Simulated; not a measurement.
**Band gap of TeWO (2H monolayer (Janus)) from density functionals to GW**

Aim: the gap of TeWO (2H monolayer (Janus)) at several levels of theory on one structure, with the time that each takes.

Method: density functionals, hybrids and G0W0, plane waves, PAW.

## Step 1: Starting point

The cell holds 3 atoms: 1 W, 1 O and 1 Te. Its edges and angles: a = 3.187 Å, b = 3.187 Å, c = 29.300 Å, α = 90.0°, β = 90.0°, γ = 120.0°. Vacuum lies along c.

The structure was relaxed with PBE. The runs that relaxed it are not among those shown. Spin-orbit coupling is left out unless a step names it. The Coulomb interaction is cut off across the vacuum.

The logs state that the PAW files were generated under PBE.

## Step 2: PBE on the 9×9×1 mesh

Levels along a band path and on the mesh show where this functional puts the band edges.

This step: DFT, PBE, plane waves, PAW; PAW set soft_1.

input.yaml reads:

```yaml
crystal:
  lattice:
    - [3.1874273731, 0.0, 0.0]
    - [-1.5937136866, 2.7603930778, 0.0]
    - [0.0, 0.0, 29.3]
  atoms:
    - { symbol: W, position: [0.3333333333, 0.6666666667, 0.5153992336] }
    - { symbol: O, position: [0.6666666667, 0.3333333333, 0.5520064464] }
    - { symbol: Te, position: [0.6666666667, 0.3333333333, 0.4479935536] }
  periodic: [true, true, false]
kpoints:
  mp_grid: { grid: [9, 9, 1] }
  band_path:
    path:
      - [0, 0, 0]
      - [0.5, 0, 0]
      - [0.3333333333333, 0.3333333333333, 0]
      - [0, 0, 0]
    npoints: 10
hamiltonian:
  xc: pbe
  pseudopotentials: { kind: paw, paw: { folder: soft_1 } }
scf:
  occupations: { method: fermi_dirac, width: 0.02 }
  n_extra_bands: 5
output:
  eigenvalues: true
  write_density: true
  write_potential: true
  elf: true
  volumetric_format: npy
```

The run is started by

```sh
$ dft run input.yaml --threads 8 --pin off --max-ram 17510MiB --backend cpu --events-out ev --progress --plain --runs-dir out
```

Numbers of over 12 decimals in the logs are rounded to 6 here.

The log of the run:

```text
scf.n_extra_bands = 5 over 18 filled bands (N_el = 36.0): the run solves 23 bands
Engine: dft, aarch64-unknown-linux-gnu
Pseudopotentials: kind: paw
Pseudopotential: W, paw, valence charge 14, recommended cutoff 420 eV (normal), soft_1/W.paw
Pseudopotential: O, paw, valence charge 6, recommended cutoff 420 eV (normal), soft_1/O.paw
Pseudopotential: Te, paw, valence charge 16, recommended cutoff 420 eV (normal), soft_1/Te.paw
Functional definition: PBE
  parameter kappa = 0.804
  parameter beta = 0.066725
  exchange = pbe_x(kappa = kappa, mu = beta*pi^2/3)
  correlation = pbe_c(beta = beta)
Crystal: 3 atoms, lattice volume = 257.798 Å³
Basis set: ecut = 420 eV, 5113 PW (Γ)
Bands: 23, of which v1, the nominal top of the filled ones, is band 18 counted from 1 (17 counted from 0)
Symmetry: 6 space group operations
Space group: P3m1 (ITA 156), of the structure as read, at distance tolerance 6.4e-5 Å
k-points: 12 of 81 (time reversal used)
Non-local potential: W, projectors of the file, l = 0: 3, l = 1: 2, l = 2: 2, l = 3: 1
Non-local potential: O, projectors of the file, l = 0: 2, l = 1: 2, l = 2: 1
Non-local potential: Te, projectors of the file, l = 0: 2, l = 1: 2, l = 2: 2, l = 3: 1
PAW form: soft (Blöchl's): semilocal exchange-correlation on the pseudo side does not see the compensation charge
PAW one-centre angular grid: W, 590 points (default); XC on 64 Gauss nodes
PAW one-centre angular grid: O, 110 points (default); XC on 64 Gauss nodes
PAW one-centre angular grid: Te, 590 points (default); XC on 64 Gauss nodes
Initial density: superposition of atomic densities (neutral atoms: chi_scale 0, normalization atom)
Initial wavefunctions: pseudopotential atomic-orbital guess
Functional: x = pbe(κ = 0.804, μ = 0.219515), c = pbe(β = 0.066725)
SCF iter   1: F=—  HF=-17934.597031 eV  |F-HF|=—  |Δ(HF+E_count)|=         —  Δρ=4.79e-2  dr2=1.10e1  ethr=3.10e-3  ⟨swp⟩=16.5  Hψ=2452  notcnv=0
preconditioner: auto → Resta (q_TF=auto, 1.965 Å⁻¹)  ε∞=2.1  [insulator: Δε(μ)=1.801 eV  Ē_g=8.724 eV  σ=0.020 eV  W_gap=1.00  n_scr=18 (ndim 8)  ℏωp=9.3 eV  f_vac=0.764  D(μ)=0.00/eV (n_scr^D=0)  ε∞_Penn≈2.1  vacuum switching on, ρ_ref=5.5e-3 e/Å³]
SCF iter   2: F=—  HF=-17935.962870 eV  |F-HF|=—  |Δ(HF+E_count)|=    1.37e0  Δρ=7.06e-2  dr2=5.59e1  ethr=3.10e-3  ⟨swp⟩=6.7  Hψ=956  notcnv=0  defer=12  recentre
preconditioner: auto → LDOS  [insulator: Δε(μ)=0.115 eV  Ē_g=8.794 eV  σ=0.020 eV  W_gap=0.87  n_scr=18 (ndim 8)  ℏωp=9.8 eV  f_vac=0.767  D(μ)=0.40/eV (n_scr^D=4)  ε∞_Penn≈2.2  β→1.0]
SCF iter   3: F=—  HF=-17933.291474 eV  |F-HF|=—  |Δ(HF+E_count)|=    2.67e0  Δρ=2.54e-2  dr2=3.75e0  ethr=3.10e-3  ⟨swp⟩=5.8  Hψ=933  notcnv=0  defer=4
SCF iter   4: F=—  HF=-17932.808048 eV  |F-HF|=—  |Δ(HF+E_count)|=   4.83e-1  Δρ=5.82e-3  dr2=4.75e-1  ethr=3.10e-3  ⟨swp⟩=3.8  Hψ=603  notcnv=0  defer=12
SCF iter   5: F=—  HF=-17932.754171 eV  |F-HF|=—  |Δ(HF+E_count)|=   5.39e-2  Δρ=3.51e-3  dr2=4.43e-2  ethr=1.32e-3  ⟨swp⟩=3.5  Hψ=534  notcnv=0  defer=5
SCF iter   6: F=—  HF=-17932.750708 eV  |F-HF|=—  |Δ(HF+E_count)|=   3.46e-3  Δρ=8.15e-4  dr2=2.44e-3  ethr=1.23e-4  ⟨swp⟩=4.0  Hψ=632  notcnv=0  defer=5
SCF iter   7: F=—  HF=-17932.750526 eV  |F-HF|=—  |Δ(HF+E_count)|=   1.81e-4  Δρ=2.38e-4  dr2=1.01e-4  ethr=6.77e-6  ⟨swp⟩=4.3  Hψ=704  notcnv=0  defer=5
SCF iter   8: F=—  HF=-17932.750617 eV  |F-HF|=—  |Δ(HF+E_count)|=   9.03e-5  Δρ=7.27e-5  dr2=1.68e-5  ethr=2.82e-7  ⟨swp⟩=3.8  Hψ=705  notcnv=0  defer=5
SCF iter   9: F=—  HF=-17932.750520 eV  |F-HF|=—  |Δ(HF+E_count)|=   9.72e-5  Δρ=1.82e-5  dr2=9.53e-7  ethr=4.66e-8  ⟨swp⟩=3.1  Hψ=467  notcnv=0  defer=5
SCF iter  10: F=-17932.750521 eV  HF=-17932.750521 eV  |F-HF|=3.75e-8  |Δ(HF+E_count)|=   1.66e-6  Δρ=4.16e-6  dr2=3.83e-8  ethr=2.78e-10  ⟨swp⟩=11.0  Hψ=1758  notcnv=0
SCF 1 converged in 10 iterations: F = -17932.750521 eV  dr2 = 3.83e-8
[...]
NSCF: frozen V_eff on 31 k-points
WARN: The output density's exchange-correlation potential varies sharply where the density is thin. Do not read a vacuum level from v_tot or v_xc, or from such a field of the output density. On a cell that repeats whose density bears no net charge and no dipole along the vacuum's axis use v_es (v_loc + v_h of the components); under efield.dipole_correction with no amplitude use v_es + v_field, which holds any externa [...]
SCF converged after 10 iterations
Free energy (F): -17932.750521 eV
Harris-Foulkes:  -17932.750521 eV  (|F-HF|=3.75e-8)
Internal energy: -17932.750521 eV  (E = F + TS)
E sigma→0 (E₀):  -17932.750521 eV
Fermi energy:    -4.266610 eV
--- Per-component energies (eV) ---
  E_band       = -1048.887725
  E_kinetic    = 760.867173
  E_local      = -80082.694085  (includes V_loc(G=0)·N_el)
  E_nonlocal   = 93.848366
  E_hartree    = 39602.042434
  E_xc         = -460.874748
  E_vxc        = -423.578454  (∫ρ·V_xc dr)
  E_paw        = -13411.550134  (= ΣΔE_a)
  E_vpaw       = -601.407925  (= ΣTr[D̂ρ^β])
  E_aug_tail   = 0.000963  (compensation charges beyond the density's cutoff)
  E_ewald      = 35565.609510
  E_smearing   = -0.000000  (= −TS)
  E_closure    = -0.000000  (closes the sum)
  Σ components = -17932.750521   (vs F -17932.750521, Δ=0.00e0)
--- Band table (eV; the first three rows and the last of 12) ---
  k-point 0: bands = [... 14 lower, -8.9984, -5.7485, -5.7485, -4.5968, -2.4552 (-2.4552°), -2.4552 (-2.4552°), -2.2989 (-2.2991°), -1.2131, ... 1 higher]
  k-point 1: bands = [... 14 lower, -8.7748, -6.2902, -5.8885, -4.7445, -2.6774 (-2.6773°), -2.3410 (-2.3410°), -2.0774 (-2.0775°), -1.6711, ... 1 higher]
  k-point 2: bands = [... 14 lower, -8.4283, -7.7244, -6.0878, -5.3738, -3.3702, -2.4045, -2.1423 (-2.1423°), -1.2803, ... 1 higher]
  k-point 11: bands = [... 14 lower, -9.4809, -9.2679, -7.4673, -5.8658, -3.8359, -3.0157, -1.4271, -0.9878, ... 1 higher]
  ° read free of the cell's end (the report's vacuum.weakly_bound_levels)
```

The job ended after 3.3 s (8 threads of Arm Neoverse V1, shared host; peak memory 0.66 GiB).

The column dr2 measures how far the density is from self-consistency, as an energy; F and HF (Harris–Foulkes) agree once it is small.

Numbers from this step:

```
filled bands                    : 18
gap                             : 0.7011 eV
valence top at                  : Γ
conduction bottom at            : k = (0.400, 0.000, 0.000)
least direct gap                : 1.598 eV
cell height                     : 29.30 Å
thickness between outer atoms   : 3.048 Å
ionisation potential (top face) : 5.842 eV
electron affinity (top face)    : 5.141 eV
```

Over mesh and path the gap is 0.701 eV, from k = Γ to k = (0.400, 0.000, 0.000). The least direct gap found is 1.598 eV, at k = (0.111, 0.444, 0.000). The program's warnings for this run: xc potential rough in thin density.

## Step 3: PBE+SOC on the 9×9×1 mesh

This run has two-component orbitals with spin-orbit coupling.

This step: DFT, PBE with spin-orbit coupling, plane waves, PAW; PAW set soft_1.

input.yaml, the sections that differ from step 2:

```yaml
hamiltonian:
  xc: pbe
  pseudopotentials: { kind: paw_fr, paw: { folder: soft_1 } }
scf:
  occupations: { method: fermi_dirac, width: 0.02 }
  n_extra_bands: 10
magnetization:
  noncollinear: true
  spin_orbit: true
output:
  eigenvalues: true
# crystal, kpoints: as in step 2
```

The log of the run:

```text
[...]
non-collinear run that drives no moment, with spin-orbit: no starting moment large enough to seed its density (crystal.atoms[].spin), no starting occupations that ask for one, no magnetisation constraint and no magnetic field, so the semilocal B_xc is pinned to zero
Crystal: 3 atoms, lattice volume = 257.798 Å³
Basis set: ecut = 420 eV, 5113 PW (Γ)
Bands: 46, of which v1, the nominal top of the filled ones, is band 36 counted from 1 (35 counted from 0)
Symmetry: 6 space group operations + 6 with time reversal
[...]
k-points: 12 of 81 (time reversal used)
Projection manifold: j_resolved (fully-relativistic pseudo-atomic orbitals)
[...]
site 1: m = (+0.0000, +0.0000, +0.0000) μB, |m| = 0.0000 μB  (R = 0.88 Å)
  site 2: m = (+0.0000, +0.0000, +0.0000) μB, |m| = 0.0000 μB  (R = 1.11 Å)
Free energy (F): -17960.074628 eV
[...]
Internal energy: -17960.074628 eV  (E = F + TS)
E sigma→0 (E₀):  -17960.074628 eV
Entropy (-TS):   -0.000000 eV (-0.000 meV/atom)
Fermi energy:    -4.302475 eV
[...]
--- Band table (eV; the first three rows and the last of 12) ---
  k-point 0: bands = [... 32 lower, -5.7096, -5.7096, -4.5696, -4.5696, -2.4767 (-2.4767°), -2.4767 (-2.4767°), -2.4321 (-2.4321°), -2.4321 (-2.4321°), ... 6 higher]
  k-point 1: bands = [... 32 lower, -5.9354, -5.8484, -4.7219, -4.7218, -2.7960 (-2.7960°), -2.6521 (-2.6521°), -2.3537 (-2.3537°), -2.2721 (-2.2722°), ... 6 higher]
  k-point 2: bands = [... 32 lower, -6.1592, -6.0542, -5.3990, -5.2942, -3.5043, -3.2493, -2.4818, -2.4745, ... 6 higher]
  k-point 11: bands = [... 32 lower, -7.5187, -7.4528, -6.0273, -5.6782, -3.8737, -3.8534, -2.9837, -2.9712, ... 6 higher]
  ° read free of the cell's end (the report's vacuum.weakly_bound_levels)
[key lines of the parts left out:]
SCF converged after 11 iterations
Magnetization: |M| = 0.0000 μB,  M = (+0.0000, +0.0000, +0.0000) μB
```

Elapsed: 19 s, on 8 threads; peak memory 1.8 GiB; 2.4 min of CPU time.

Numbers from this step:

```
filled bands                    : 36
gap                             : 0.5427 eV
valence top at                  : Γ
conduction bottom at            : k = (0.400, 0.000, 0.000)
least direct gap                : 1.378 eV
cell height                     : 29.30 Å
thickness between outer atoms   : 3.048 Å
ionisation potential (top face) : 5.814 eV
electron affinity (top face)    : 5.271 eV
```

Over mesh and path the gap is 0.543 eV, from k = Γ to k = (0.400, 0.000, 0.000). The least direct gap found is 1.378 eV, at k = (0.433, 0.133, 0.000). PBE+SOC against PBE: 0.543 − 0.701 = −0.158 eV, with the same mesh, set of files (read in its fully relativistic form for the spin-orbit run) and cutoff, and both edges at the same k points.

## Step 4: r2SCAN on the 9×9×1 mesh

r2SCAN is a meta-GGA: it depends on the kinetic-energy density as well as on the density and its gradient.

This step: DFT, r2SCAN, plane waves, PAW; PAW set soft_1.

input.yaml, the sections that differ from step 3:

```yaml
kpoints:
  mp_grid: { grid: [9, 9, 1] }
  band_path:
    path:
      - [0.0, 0.0, 0.0]
      - [0.5, 0.0, 0.0]
      - [0.3333333333, 0.3333333333, 0.0]
      - [0.4, 0.0, 0.0]
      - [0.1111111111, 0.4444444444, 0.0]
    npoints: 1
hamiltonian:
  xc: r2scan
  pseudopotentials: { kind: paw, paw: { folder: soft_1 } }
scf:
  occupations: { method: fixed }
  n_extra_bands: 5
# crystal, output: as in step 3
# magnetization: removed
```

The log of the run:

```text
[...]
Crystal: 3 atoms, lattice volume = 257.798 Å³
Basis set: ecut = 500 eV, 6545 PW (Γ), exchange–correlation on 96×96×864 points (64 copies of the dense FFT grid, shifted against one another)
Bands: 23, of which v1, the nominal top of the filled ones, is band 18 counted from 1 (17 counted from 0)
Symmetry: 6 space group operations
[...]
k-points: 12 of 81 (time reversal used)
[...]
k-point 1: bands = [... 14 lower, -9.1396, -6.5179, -6.1025, -4.9219, -2.6231 (-2.6231°), -2.3331 (-2.3331°), -1.8823 (-1.8824°), -1.5541, ... 1 higher]
  k-point 2: bands = [... 14 lower, -8.7787, -8.0271, -6.3186, -5.5606, -3.3734, -2.4353, -2.0827 (-2.0827°), -0.9916, ... 1 higher]
  k-point 11: bands = [... 14 lower, -9.8550, -9.6249, -7.8076, -6.0582, -3.9004, -3.0662, -1.4166, -0.9060, ... 1 higher]
  ° read free of the cell's end (the report's vacuum.weakly_bound_levels)
[key lines of the parts left out:]
SCF converged after 12 iterations
Free energy (F): -17960.963070 eV
Fermi energy:    -4.763026 eV
```

Run time: 5.1 s. Hardware: 8 threads; peak memory 1.1 GiB.

Numbers from this step:

- gap: 0.8288 eV
- valence top at: Γ
- conduction bottom at: k = (0.400, 0.000, 0.000)
- least direct gap: 1.757 eV
- ionisation potential (top face): 6.077 eV
- electron affinity (top face): 5.248 eV

Over mesh and listed points the gap is 0.829 eV, from k = Γ to k = (0.400, 0.000, 0.000). The least direct gap found is 1.757 eV, at k = (0.111, 0.444, 0.000). On the 9×9×1 mesh alone the same run gives 0.830 eV, so that mesh misses an edge of r2SCAN: 0.830 − 0.829 = +0.001 eV. r2SCAN against PBE: 0.829 − 0.701 = +0.128 eV. The runs also differ in plane-wave cutoff (420 eV and 500 eV), so how much of this comes from the functional alone is not known. The program's warnings for this run: metallic iterate.

## Step 5: HSE06 on the 6×6×1 mesh

HSE06 mixes in a quarter of exact exchange at short range.

This step: DFT, HSE06, plane waves, PAW; PAW set soft_1.

input.yaml: that of step 4 with these lines changed.

```diff
@@ -11,3 +11,3 @@
 kpoints:
-  mp_grid: { grid: [9, 9, 1] }
+  mp_grid: { grid: [6, 6, 1] }
   band_path:
@@ -21,3 +21,3 @@
 hamiltonian:
-  xc: r2scan
+  xc: hse06
   pseudopotentials: { kind: paw, paw: { folder: soft_1 } }
@@ -26,2 +26,3 @@
   n_extra_bands: 5
+  convergence: { dr2_threshold: 1.0e-10 }
 output:
```

The log of the run:

```text
[...]
davidson cushion auto → on  (no smearing: the cushion is to keep the highest requested band from converging to the state above it; pin scf.eigensolver.cushion to override)
Crystal: 3 atoms, lattice volume = 257.798 Å³
Basis set: ecut = 420 eV, 5113 PW (Γ)
Bands: 23, of which v1, the nominal top of the filled ones, is band 18 counted from 1 (17 counted from 0)
Symmetry: 6 space group operations
[...]
k-points: 7 of 36 (time reversal used)
[...]
k-point 0: bands = [... 14 lower, -9.9728, -6.2994, -6.2994, -5.0266, -2.1685, -2.1685, -2.1582, -1.1019, ... 1 higher]
  k-point 1: bands = [... 14 lower, -9.5286, -7.5990, -6.5677, -5.5281, -2.7497, -2.0947, -1.9749, -1.4873, ... 1 higher]
  k-point 2: bands = [... 14 lower, -10.5809, -8.8119, -6.7199, -6.4916, -3.7376, -2.4200, -1.5053, -0.4081, ... 1 higher]
  k-point 6: bands = [... 14 lower, -10.6589, -10.3493, -8.3086, -6.3895, -3.7238, -2.8925, -1.0628, -0.5216, ... 1 higher]
  the weakly bound empty levels are not read free of the cell's end (exact_exchange)
[key lines of the parts left out:]
Free energy (F): -17937.559678 eV
Fermi energy:    -5.026569 eV
```

Run time: 41 s. Hardware: 8 threads; peak memory 3.4 GiB; 4.8 min of CPU time.

Numbers from this step:

* gap: 1.239 eV
* valence top at: Γ
* conduction bottom at: k = (0.400, 0.000, 0.000)
* least direct gap: 2.265 eV
* ionisation potential (top face): 6.414 eV
* electron affinity (top face): 5.175 eV
* exact-exchange fraction: 0.25

Over mesh and listed points the gap is 1.239 eV, from k = Γ to k = (0.400, 0.000, 0.000). The least direct gap found is 2.265 eV, at k = (0.111, 0.444, 0.000). On the 6×6×1 mesh alone the same run gives 1.263 eV, so that mesh misses an edge of HSE06: 1.263 − 1.239 = +0.024 eV. HSE06 against PBE: 1.239 − 0.701 = +0.538 eV. The runs also differ in mesh (9×9×1 and 6×6×1), so how much of this comes from the functional alone is not known. The program's warnings for this run: metallic iterate.

## Step 6: PBE0 on the 6×6×1 mesh

PBE0 mixes in a quarter of exact exchange at all distances.

This step: DFT, PBE0, plane waves, PAW; PAW set soft_1.

input.yaml: that of step 5 with these lines changed.

```diff
@@ -21,3 +21,3 @@
 hamiltonian:
-  xc: hse06
+  xc: pbe0
   pseudopotentials: { kind: paw, paw: { folder: soft_1 } }
@@ -26,4 +26,7 @@
   n_extra_bands: 5
-  convergence: { dr2_threshold: 1.0e-10 }
 output:
   eigenvalues: true
+  write_density: true
+  write_potential: true
+  elf: true
+  volumetric_format: npy
```

The log of the run:

```text
[...]
Crystal: 3 atoms, lattice volume = 257.798 Å³
Basis set: ecut = 420 eV, 5113 PW (Γ)
Bands: 23, of which v1, the nominal top of the filled ones, is band 18 counted from 1 (17 counted from 0)
Symmetry: 6 space group operations
[...]
k-points: 7 of 36 (time reversal used)
[...]
k-point 0: bands = [... 14 lower, -10.3817, -6.6600, -6.6600, -5.3692, -1.8859, -1.8127, -1.8127, -0.9660, ... 1 higher]
  k-point 1: bands = [... 14 lower, -9.9305, -7.9720, -6.9268, -5.8835, -2.4091, -1.7394, -1.6235, -1.2086, ... 1 higher]
  k-point 2: bands = [... 14 lower, -10.9848, -9.2000, -7.0769, -6.8711, -3.3887, -2.0659, -1.1305, -0.0230, ... 1 higher]
  k-point 6: bands = [... 14 lower, -11.0604, -10.7470, -8.6844, -6.7533, -3.3786, -2.5382, -0.6786, -0.1347, ... 1 higher]
  the weakly bound empty levels are not read free of the cell's end (exact_exchange)
[key lines of the parts left out:]
Free energy (F): -17934.316928 eV
Fermi energy:    -5.369189 eV
```

Elapsed: 39 s, on 8 threads; peak memory 3.3 GiB.

Numbers from this step:

* gap: 1.934 eV
* valence top at: Γ
* conduction bottom at: k = (0.400, 0.000, 0.000)
* least direct gap: 2.950 eV
* ionisation potential (top face): 6.770 eV
* electron affinity (top face): 4.836 eV
* exact-exchange fraction: 0.25

Over mesh and listed points the gap is 1.934 eV, from k = Γ to k = (0.400, 0.000, 0.000). The least direct gap found is 2.950 eV, at k = (0.111, 0.444, 0.000). On the 6×6×1 mesh alone the same run gives 1.958 eV, so that mesh misses an edge of PBE0: 1.958 − 1.934 = +0.024 eV. PBE0 against HSE06: 1.934 − 1.239 = +0.695 eV, with the same mesh, files and cutoff, and both edges at the same k points. The program's warnings for this run: metallic iterate; xc potential rough in thin density.

(Continued in part 2 of 2.)

[Paths, hosts, dates, memory and timing lines, banners, echoed tables and standing remarks are left out of the program output.]

[Logs are printed without paths, hosts, clocks, repeated set-up lines and the standing remarks that a program may print on its own settings, such as how far it seeks lower states.]

[Runs of the session that timed out or met a known fault of the program may be left out.]

[Cells called generated may have been cut or substituted from an entry of the Crystallography Open Database or the Materials Project.]

[Hosts, paths, dates, database ids (printed as entryN), source tags and the programs' standing remarks are cut or masked in the printed files.]
